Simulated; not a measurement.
## I(V) of Au(110) + 1 layer Al(110) / 5.0 Å vacuum / Au(110)

The cell holds 35 atoms: 34 Au and 1 Al. Its edges and angles: a = 2.884 Å, b = 4.078 Å, c = 66.566 Å, α = 90.0°, β = 90.0°, γ = 90.0°. It derives from Au and Al. Regions: left lead, 18 atoms (17 Au and 1 Al); right lead, 17 atoms (17 Au). Vacuum lies along c.

| Property | Result |
| --- | --- |
| method | plane-wave DFT, PBE, PAW files; density and current solved under bias between two reservoirs (Landauer), atoms on ideal sites (and 1 further level or step) |
| program | unnamed code |
| settings of one run | cutoff 420 eV, 7×5×1 k-mesh, Fermi-Dirac occupations, smearing width 0.1 eV, lead face Au(110), overlayer Al(110), overlayer layers 1, gap 5 A, plane to plane |
| cost | 1 run, 43 min in all on 4 threads of Arm Neoverse V1, shared host (the runs of this entry) |
| notes | The program’s warnings: xc potential rough in thin density. On every other k-point the current differs by up to 8.7 % (at 0.5 V), a sign, though no proof, that the mesh serves. Spin-orbit coupling is left out, which matters for Au. |
| conductance at 0 V | 4.5e13 S/m² |
| current density at -1 V | -4.28e13 A/m² |
| current density at -0.5 V | -2.18e13 A/m² |
| current density at 0.5 V | 2.19e13 A/m² |
| current density at 1 V | 4.27e13 A/m² |
| voltage drop at 1 V | 0.953 V |

The junction passes 4.3e13 A/m² at 1 V and has a conductance of 4.5e13 S/m² at 0 V. With 0.068 G0 per surface cell the junction lies between tunnelling and contact.

[Hosts, paths, dates, database ids (printed as entryN), source tags and the programs' standing remarks are cut or masked in the printed files.]
